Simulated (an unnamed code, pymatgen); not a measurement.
# BiMo: how the pattern answers strain component yy

```cif
data_sample
_cell_length_a 3.47522
_cell_length_b 5.50947
_cell_length_c 4.49646
_cell_angle_alpha 90.0000
_cell_angle_beta 90.0000
_cell_angle_gamma 90.0000
_space_group_name_H-M_alt 'Cmmm'
_space_group_IT_number 65
loop_
_space_group_symop_operation_xyz
  'x,y,z'
  '-x,-y,-z'
  '-x,-y,z'
  'x,y,-z'
  'x,-y,-z'
  '-x,y,z'
  '-x,y,-z'
  'x,-y,z'
  'x+1/2,y+1/2,z'
  '-x+1/2,-y+1/2,-z'
  '-x+1/2,-y+1/2,z'
  'x+1/2,y+1/2,-z'
  'x+1/2,-y+1/2,-z'
  '-x+1/2,y+1/2,z'
  '-x+1/2,y+1/2,-z'
  'x+1/2,-y+1/2,z'
loop_
_atom_site_label
_atom_site_type_symbol
_atom_site_fract_x
_atom_site_fract_y
_atom_site_fract_z
_atom_site_occupancy
  Bi1 Bi 0.500000 0.000000 0.500000 1
  Mo1 Mo 0.000000 0.000000 0.000000 1
```

The structure is made up (other elements in a known structure type) and was relaxed with DFT (PBE) in that symmetry; it need not be stable.

Simulated with pymatgen: kinematic powder X-ray diffraction, neutral independent atoms without anomalous dispersion, Lorentz-polarisation factor of an unpolarised beam without monochromator; isotropic B of 0.19 Å² (Bi) and 0.19 Å² (Mo).

Radiation: Cu Kα1 X-rays, λ = 1.54056 Å; lines of intensity 1 or more. The frame has x along a, y in the ab plane and z along c*. The series: strain component yy, fractional coordinates held.

Lines within 0.002° are merged and each list is scaled to its strongest, cut at its first lines and, in the strained lists, at 1. Unstrained pattern:

```tsv
2θ (°)	d (Å)	I	hkl
19.728	4.4965	13.7	001
30.385	2.9393	10.1	110
32.475	2.7547	34.2	020
36.490	2.4603	100.0	111
38.286	2.3490	5.7	021
40.073	2.2482	19.3	002
51.106	1.7858	5.2	112
52.493	1.7418	17.4	022
52.629	1.7376	8.7	200
56.640	1.6237	2.0	130
56.751	1.6208	1.9	201
60.580	1.5272	22.5	131
63.218	1.4697	9.9	220
66.927	1.3969	2.4	221
68.007	1.3774	4.0	040
68.149	1.3748	7.9	202
70.463	1.3352	14.4	113
71.590	1.3170	1.0	041
71.616	1.3166	1.0	023
71.631	1.3163	2.0	132
77.536	1.2301	11.1	222
81.968	1.1745	4.8	042
```

Strain +0.005: cell a = 3.4752 Å, b = 5.5370 Å, c = 4.4965 Å, α = 90.00°, β = 90.00°, γ = 90.00°; space group Cmmm.

| 2θ (°) | I | hkl |
| --- | --- | --- |
| 19.728 | 13.7 | 001 |
| 30.341 | 10.1 | 110 |
| 32.309 | 34.6 | 020 |
| 36.453 | 100.0 | 111 |
| 38.142 | 5.7 | 021 |
| 40.073 | 19.2 | 002 |
| 51.078 | 5.2 | 112 |
| 52.381 | 17.5 | 022 |
| 52.629 | 8.6 | 200 |
| 56.400 | 2.0 | 130 |
| 56.751 | 1.9 | 201 |
| 60.350 | 22.7 | 131 |
| 63.118 | 9.9 | 220 |
| 66.830 | 2.4 | 221 |
| 67.623 | 4.0 | 040 |
| 68.149 | 7.9 | 202 |
| 70.440 | 14.3 | 113 |
| 71.215 | 1.0 | 041 |
| 71.421 | 2.0 | 132 |
| 71.522 | 1.0 | 023 |
| 77.445 | 11.1 | 222 |
| 81.609 | 4.9 | 042 |
| 86.508 | 2.1 | 004 |
| 88.559 | 8.2 | 133 |
| 88.952 | 8.1 | 311 |
| 90.706 | 3.9 | 240 |

Strain +0.02: cell a = 3.4752 Å, b = 5.6197 Å, c = 4.4965 Å, α = 90.00°, β = 90.00°, γ = 90.00°; space group Cmmm.

```tsv
2θ (°)	I	hkl
19.728	13.6	001
30.212	10.1	110
31.821	35.7	020
36.344	100.0	111
37.721	5.8	021
40.073	19.1	002
50.994	5.2	112
52.053	17.7	022
52.629	8.6	200
55.698	2.0	130
56.751	1.9	201
59.677	23.3	131
62.828	10.0	220
66.498	4.2	040
66.548	2.4	221
68.149	7.8	202
70.117	1.1	041
70.371	14.3	113
70.805	2.0	132
71.249	1.0	023
77.179	11.1	222
80.560	5.0	042
86.508	2.1	004
87.976	8.2	133
88.887	8.1	311
89.670	4.0	240
```

At strain +0.02, 111 at 36.490° moves to 36.344°; 020 at 32.475° moves to 31.821°; 131 at 60.580° moves to 59.677°; 002 at 40.073° hardly moves. The space group is kept, so lines move without splitting. A line shifts by Δ(2θ) = −2 tan θ Δd/d, more at high angle for equal Δd/d.

Q: Which strain, of the same component and sign, gives the pattern below?

2θ in degrees (relative intensity): 19.728 (14), 30.297 (10), 32.145 (35), 36.416 (100), 38.000 (5.8), 40.073 (19), 51.050 (5.2), 52.271 (18), 52.629 (8.6), 56.163 (2.0), 56.751 (1.9), 60.123 (23), 63.020 (10), 66.735 (2.4), 67.243 (4.1), 68.149 (7.9), 70.416 (14), 70.845 (1.0)

The line 040 stands at 67.623° for +0.005 and 66.498° for +0.02. Here it is at 67.243°, which interpolates to +0.0101. Strain +0.01; cell a = 3.4752 Å, b = 5.5646 Å, c = 4.4965 Å, α = 90.00°, β = 90.00°, γ = 90.00°.

Wall times in the study that this comes from, which may hold more runs than are used here (BiMo), all on 4 threads of Arm Neoverse N1, shared host:

| program | run | level | atoms | k-mesh | cutoff | runs | wall time |
| --- | --- | --- | --- | --- | --- | --- | --- |
| pymatgen | X-ray powder pattern | – | – | – | – | 4 | 1.8 s each |
| unnamed code | cell relaxation | PBE | 2 | 9×9×5 | 420 eV | 1 | 15 s |

[Logs are printed without paths, hosts, clocks, repeated set-up lines and the standing remarks that a program may print on its own settings, such as how far it seeks lower states.]

[A formula made up here can match a known compound.]
